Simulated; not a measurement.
# BaH2 (model cell, started as rutile): a soft mode frozen in, part 3 of 3

Aim: this structure of BaH2 (model cell, started as rutile) is to be tested for unstable modes, and one is followed downhill.

DFT PBEsol, scalar-relativistic, plane waves, PAW.

So far. Step 4 (The mode frozen in, largest atomic shift 0.32 Å): The run ends at a pressure of -0.72 GPa, with forces up to 0.25 eV/Å. Step 5 (Energy along the mode, all amplitudes (two of the runs …): The lowest of the steps tried is at 0.32 Å, 2.94 meV/atom below the parent; the bottom of the well need not coincide with a step. The relaxed cell has a = 4.001, c = 6.668 Å (conventional setting).

The structure was built from a prototype and need not be the compound's stable phase.

## Step 7: Modes of the new phase

A relaxed structure may still be a saddle point, so its zone-centre modes are computed. The response to a homogeneous field gives the Born charges and the dielectric tensor, and its change with displacement the Raman tensors.

Input file input.yaml:

```yaml
crystal:
  lattice:
    - [4.0009160132, 0.0, 0.0]
    - [0.0, 6.6676387171, 0.0]
    - [0.0, 0.0, 4.0004309819]
  atoms:
    - { symbol: Ba, position: [0.1391576106, -0.0124121174, 0.0] }
    - { symbol: Ba, position: [0.6391576106, 0.5124121174, 0.5] }
    - { symbol: H, position: [0.1391780823, 0.4005196963, 0.0] }
    - { symbol: H, position: [0.6391484213, 0.7499899357, 0.0] }
    - { symbol: H, position: [0.6391780823, 0.0994803037, 0.5] }
    - { symbol: H, position: [0.1391484213, 0.7500100643, 0.5] }
kpoints:
  mp_grid: { grid: [4, 4, 6] }
hamiltonian:
  xc: pbesol
scf:
  occupations: { method: fixed }
output:
  eigenvalues: true
phonons:
  method: dfpt
  dielectric: true
  rigid_motions: translations
  raman: true
```

The run is started by

```bash
$ dft run input.yaml --threads 8 --pin off --max-ram 14336MiB --backend cpu --events-out ev --progress --plain --runs-dir out
```

Numbers of over 12 decimals in the logs are rounded to 6 here.

Log:

```text
[...]
Crystal: 6 atoms, lattice volume = 106.718 Å³
Basis set: ecut = 420 eV, 2079 PW (Γ), exchange–correlation on 60×96×60 points (8 copies of the dense FFT grid, shifted against one another)
Bands: 18, of which v1, the nominal top of the filled ones, is band 12 counted from 1 (11 counted from 0)
Symmetry: 4 space group operations
k-points: 52 of 96 (irreducible under 1 space group operation, time reversal used)
[...]
SCF iter   1: F=—  HF=-11790.884860 eV  |F-HF|=—  |Δ(HF+E_count)|=         —  Δρ=6.69e-3  dr2=4.28e-2  ethr=1.77e-3  ⟨swp⟩=4.9  Hψ=4464  notcnv=0  defer=206
[...]
SCF iter   8: F=-11790.872061 eV  HF=-11790.872061 eV  |F-HF|=1.09e-11  |Δ(HF+E_count)|=  5.28e-10  Δρ=1.16e-7  dr2=9.49e-12  ethr=1.00e-12  ⟨swp⟩=12.8  Hψ=7947  notcnv=0
SCF 1 converged in 8 iterations: F = -11790.872061 eV  dr2 = 9.49e-12
[...]
Bands: 13, of which v1, the nominal top of the filled ones, is band 12 counted from 1 (11 counted from 0)
k-points: 48 of 384 (time reversal used)
[...]
Eigensolver: Dense (48 Hₖ)
SCF iter   1: F=—  HF=-11790.870775 eV  |F-HF|=—  |Δ(HF+E_count)|=         —  Δρ=1.70e-4  dr2=9.13e-6  ethr=1.00e-1
[...]
SCF iter   6: F=-11790.870782 eV  HF=-11790.870782 eV  |F-HF|=2.55e-11  |Δ(HF+E_count)|=  4.24e-10  Δρ=1.75e-7  dr2=5.02e-11  ethr=6.65e-12
SCF 1 converged in 6 iterations: F = -11790.870782 eV  dr2 = 5.02e-11
[...]
SCF converged after 8 iterations
Free energy (F): -11790.872061 eV
[...]
Internal energy: -11790.872061 eV  (E = F + TS)
E sigma→0 (E₀):  -11790.872061 eV
Fermi energy:    5.330160 eV
[...]
--- Band table (eV; the first three rows and the last of 52) ---
  k-point 0: bands = [... 8 lower, 1.7567, 3.5357, 4.3862, 5.3302, 8.7123, 9.7043, 9.7057, 9.9056, ... 2 higher]
  k-point 1: bands = [... 8 lower, 2.1544, 3.7751, 4.4596, 5.1138, 8.5057, 8.9663, 9.8892, 10.1699, ... 2 higher]
  k-point 2: bands = [... 8 lower, 3.0671, 4.0721, 4.5134, 4.6593, 7.8296, 8.8021, 10.3755, 10.4531, ... 2 higher]
  k-point 51: bands = [... 8 lower, 3.6730, 3.6730, 4.2683, 4.2683, 8.3211, 8.3211, 8.7035, 8.7035, ... 2 higher]
[...]
ASR residual: 7.420e-5 → 0.000e0 eV/Å²; symmetrization residual: 9.870e-7 eV/Å²
  ASR residual per site (eV/Å²): 8.32e-6 8.32e-6 7.42e-5 2.58e-5 7.42e-5 2.58e-5
[...]
ε∞ (high-frequency dielectric tensor):
        4.492142    -0.000000    -0.000000
       -0.000000     4.585669     0.000000
       -0.000000     0.000000     4.492485
  ε⁰ (static dielectric tensor: ions relaxed, cell fixed):
       11.002209     0.000000     0.000000
        0.000000     9.555327     0.000000
        0.000000     0.000000    11.007867
  ε⁰ − ε∞ (ionic part):
        6.510067     0.000000     0.000000
        0.000000     4.969658     0.000000
        0.000000     0.000000     6.515382
[...]
Born effective charges Z* (e; rows j = field, columns β = displacement):
    site 0:
         2.04188    0.00003    0.00000
         0.00006    2.08208    0.00000
         0.00000    0.00000    2.04192
    site 1:
         2.04188   -0.00003    0.00000
        -0.00006    2.08208    0.00000
         0.00000    0.00000    2.04192
    site 2:
        -1.08119    0.00006   -0.00000
         0.00000   -1.06339   -0.00000
        -0.00000   -0.00000   -1.08114
    site 3:
        -0.96069   -0.00001   -0.00000
        -0.00006   -1.01869   -0.00000
        -0.00000   -0.00000   -0.96078
    site 4:
        -1.08119   -0.00006   -0.00000
        -0.00000   -1.06339   -0.00000
        -0.00000   -0.00000   -1.08114
    site 5:
        -0.96069    0.00001   -0.00000
         0.00006   -1.01869   -0.00000
        -0.00000   -0.00000   -0.96078
  Z* charge neutrality: 2.069e-3 e pre-enforcement
[...]
optical modes at Γ without the LO–TO term, one row a degenerate level:
      ω (cm⁻¹)  modes    IR ((D/Å)²/amu)  static Raman (Å⁴/amu)  depolarisation
         80.75      1             0.0000                 0.7572           0.750
         80.76      1             0.0000                 0.7559           0.750
        130.86      1             0.0000                 6.4154           0.010
        462.22      1            53.6550                 0.0000               —
        462.31      1            53.5862                 0.0000               —
        525.12      1             0.0000                45.1874           0.750
        525.13      1             0.0000                45.3136           0.750
        595.95      1            80.9751                 0.0000               —
        688.49      1             0.0000               533.2749           0.180
        762.10      1            43.5719                 0.0003           0.732
        762.34      1            43.5062                 0.0000               —
        823.46      1             0.0000               873.5850           0.750
        830.03      1             0.0000               554.6277           0.750
        830.68      1             0.0000               554.4862           0.750
        977.58      1            19.7466                 0.0000               —
  optical modes at Γ + LO–TO along q̂ = [1.0000, 0.0000, 0.0000]:
      ω (cm⁻¹)  modes    IR ((D/Å)²/amu)  static Raman (Å⁴/amu)  depolarisation
         80.75      1             0.0000                 0.7572           0.750
         80.76      1             0.0000                 0.7559           0.750
        130.86      1             0.0000                 6.4154           0.010
        462.22      1            53.6550                 0.0000               —
        525.12      1             0.0000                45.1874           0.750
        525.13      1             0.0000                45.3136           0.750
        587.08      1            12.9291                 0.0000               —
        595.95      1            80.9751                 0.0000               —
        688.49      1             0.0000               533.2749           0.180
        762.34      1            43.5062                 0.0000               —
        823.46      1             0.0000               873.5852           0.750
        830.03      1             0.0000               554.6277           0.750
        830.68      1             0.0000               554.4862           0.750
        939.22      1            84.2291                 0.0001               —
        977.58      1            19.7466                 0.0000               —
  optical modes at Γ + LO–TO along q̂ = [0.0000, 1.0000, 0.0000]:
      ω (cm⁻¹)  modes    IR ((D/Å)²/amu)  static Raman (Å⁴/amu)  depolarisation
         80.75      1             0.0000                 0.7572           0.750
         80.76      1             0.0000                 0.7559           0.750
        130.86      1             0.0000                 6.4154           0.010
        462.22      1            53.6550                 0.0000               —
        462.31      1            53.5862                 0.0000               —
        525.12      1             0.0000                45.1874           0.750
        525.13      1             0.0000                45.3136           0.750
        688.49      1             0.0000               533.2749           0.180
        762.10      1            43.5719                 0.0003           0.732
        762.34      1            43.5062                 0.0000               —
        796.02      1            42.6437                 0.0000               —
        823.46      1             0.0000               873.5850           0.750
        830.03      1             0.0000               554.6277           0.750
        830.68      1             0.0000               554.4862           0.750
       1056.48      1            58.0781                 0.0000               —
  optical modes at Γ + LO–TO along q̂ = [0.0000, 0.0000, 1.0000]:
      ω (cm⁻¹)  modes    IR ((D/Å)²/amu)  static Raman (Å⁴/amu)  depolarisation
         80.75      1             0.0000                 0.7572           0.750
         80.76      1             0.0000                 0.7559           0.750
        130.86      1             0.0000                 6.4154           0.010
        462.31      1            53.5862                 0.0000               —
        525.12      1             0.0000                45.1874           0.750
        525.13      1             0.0000                45.3136           0.750
        587.25      1            12.9712                 0.0000               —
        595.95      1            80.9751                 0.0000               —
        688.49      1             0.0000               533.2749           0.180
        762.10      1            43.5719                 0.0003           0.732
        823.46      1             0.0000               873.5850           0.750
        830.03      1             0.0000               554.6277           0.750
        830.68      1             0.0000               554.4862           0.750
        939.25      1            84.1899                 0.0000               —
        977.58      1            19.7466                 0.0000               —
```

The job ended after 70 s (8 threads of Arm Neoverse V2, shared host; peak memory 1.8 GiB).

Numbers from this step:

* sum-rule residual before enforcement: 7.42e-5 eV/Å²
* miss of the charge sum rule: 0.002069 e
* estimated error of the dielectric tensor: 0.01152
* estimated error of the Born charges: 0.01105 e
* point group: mm2
* highest optical mode at the zone centre (no LO-TO term): 977.6 cm⁻¹
* lowest optical zone-centre mode: 80.75 cm⁻¹
* mean high-frequency dielectric constant: 4.523
* largest Born charge (third of the trace): 2.055 e
* mean static dielectric constant: 10.52
* top of the zone-centre spectrum with the field: 1056 cm⁻¹

Without the LO-TO term. Patterns of degenerate modes are one choice out of their space. The modes at Γ (shares of kinetic energy by element, %):

```
mode  frequency (cm⁻¹)  Ba %  H %
   1               0.0    99    1
   2               0.0    99    1
   3               0.0    99    1
   4              80.8   100    0
   5              80.8   100    0
   6             130.9   100    0
   7             462.2     1   99
   8             462.3     1   99
   9             525.1     0  100
  10             525.1     0  100
  11             596.0     1   99
  12             688.5     0  100
  13             762.1     1   99
  14             762.3     1   99
  15             823.5     0  100
  16             830.0     0  100
  17             830.7     0  100
  18             977.6     0  100
```

Displacements in mode 4 (80.8 cm⁻¹), the largest set to 1:
```
Ba1  0.00  0.00 -1.00
Ba2  0.00  0.00  1.00
H3   0.00  0.00  0.47
H4   0.00  0.00  0.57
H5   0.00  0.00 -0.47
H6   0.00  0.00 -0.57
```

Displacements in mode 10 (525.1 cm⁻¹), the largest set to 1:
```
Ba1  0.00  0.00  0.00
Ba2  0.00  0.00  0.00
H3   0.00  0.00  1.00
H4   0.00  0.00  0.07
H5   0.00  0.00 -1.00
H6   0.00  0.00 -0.07
```

Optical modes at the zone centre, without and with the macroscopic field of the longitudinal modes; each column is sorted by frequency, so a row need not hold one and the same mode. Modes with and without the field, by row:

```
rank among optical modes  no field (cm⁻¹)  q along (1, 0, 0) (cm⁻¹)  q along (0, 1, 0) (cm⁻¹)  q along (0, 0, 1) (cm⁻¹)
                       1             80.8                      80.8                      80.8                      80.8
                       2             80.8                      80.8                      80.8                      80.8
                       3            130.9                     130.9                     130.9                     130.9
                       4            462.2                     462.2                     462.2                     462.3
                       5            462.3                     525.1                     462.3                     525.1
                       6            525.1                     525.1                     525.1                     525.1
                       7            525.1                     587.1                     525.1                     587.2
                       8              596                       596                     688.5                       596
                       9            688.5                     688.5                     762.1                     688.5
                      10            762.1                     762.3                     762.3                     762.1
                      11            762.3                     823.5                       796                     823.5
                      12            823.5                       830                     823.5                       830
                      13              830                     830.7                       830                     830.7
                      14            830.7                     939.2                     830.7                     939.2
                      15            977.6                     977.6                      1056                     977.6
```

Born charge (rows field, columns displacement) (e), principal values of the symmetric part by kind of site:

```
atom  atoms with these values    low  middle   high   mean
 Ba1                        2   2.04    2.04   2.08   2.06
  H3                        2  -1.08   -1.08  -1.06  -1.08
  H4                        2  -1.02   -0.96  -0.96  -0.98
```

In full for H3:

```
-1.08  0.00  0.00
 0.00 -1.06  0.00
 0.00  0.00 -1.08
```

High-frequency dielectric tensor:

```
4.49 0.00 0.00
0.00 4.59 0.00
0.00 0.00 4.49
```

Static dielectric tensor (ions relaxed, fixed cell):

```
11.00  0.00  0.00
 0.00  9.56  0.00
 0.00  0.00 11.01
```

Transverse modes. Infrared lines, with heights relative to the strongest:

```
position (cm⁻¹)  lines merged  relative intensity
             81             2                 0.0
            131             1                 0.0
            462             2                 100
            525             2                 0.0
            596             1                  76
            688             1                 0.0
            762             2                  81
            824             1                 0.0
            830             1                 0.0
            831             1                 0.0
            978             1                  18
```

Activity x (w_L - w)^4 (n + 1)/w, 532 nm, 300 K; modes without the macroscopic field alone. Lines of the Raman spectrum (strongest = 100):

```
position (cm⁻¹)  lines merged  relative intensity
             81             2                 6.3
            131             1                  11
            462             2                 0.0
            525             2                  19
            596             1                 0.0
            688             1                  77
            762             2                 0.0
            824             1                 100
            830             1                  63
            831             1                  63
            978             1                 0.0
```

Before it was imposed, the acoustic sum rule was missed by 7.4e-5 eV/Å² and the charge sum rule by 0.0021 e. Small misses are needed for a sound result but don't prove that mesh and cutoff are converged. The lowest optical mode is real, 80.8 cm⁻¹.

The log warns of the k mesh: “the force constants stand on the 4×4×6 k-mesh, whose period is 13.59 times the interband length at k = (0.2500, -0.5000, 0.3333), direct gap 3.226 eV, under 14: take them and everything formed from them as unconverged”.

## Step 8: Summary of results

```json
{
 "unstable mode of the parent": "q = (0, 0, 0), 187i cm⁻¹",
 "depth at the lowest point sampled": "2.94 meV/atom",
 "largest atomic shift at that point": "0.32 Å",
 "space group reached (within 0.01 Å)": "P4/nmm",
 "energy gained over the parent (first relaxation, on the mesh of the frozen mode)": "182 meV/atom",
 "volume per atom, phase reached": "17.8 Å³",
 "gap on the k-mesh, phase reached": "2.35 eV",
 "lowest optical zone-centre mode, phase reached": "80.8 cm⁻¹",
 "highest optical mode at the zone centre (no LO-TO term), phase reached": "978 cm⁻¹"
}
```

Along this mode the structure falls into P4/nmm, 182 meV/atom below the parent. At the parent's cell the well is 2.937 meV/atom deep on the steps tried, with its lowest point at a shift of 0.32 Å. Relaxing atoms and cell changes the gain by +179.53 meV/atom against the lowest step (energies at zero smearing). Most of the total comes from this relaxation. The new phase has no imaginary mode at the zone centre of its cell; other wavevectors were not checked. Of the 4 patterns followed to their end from this parent, this one reaches the lowest energy. Each path keeps the symmetry of its pattern, so a lower phase may lie along a pattern not tried. With the field response the log warns that the k mesh is coarse for the force constants too, so the frequencies may not be converged. The q mesh is too sparse to interpolate, so only the solved wavevectors are given. The program warns that the interpolation holds no quadrupole term, so branches close to Γ can be off in this crystal. The volume moved by more than a tenth on the k mesh of the start, so the energy gain is rough. Spin-orbit coupling is left out, which can matter for the heavy elements here. The starting cell was built on a prototype and not taken from a measurement, so the phase need not exist.

[Logs are printed without paths, hosts, clocks, repeated set-up lines and the standing remarks that a program may print on its own settings, such as how far it seeks lower states.]

[Hosts, paths, dates, database ids (printed as entryN), source tags and the programs' standing remarks are cut or masked in the printed files.]
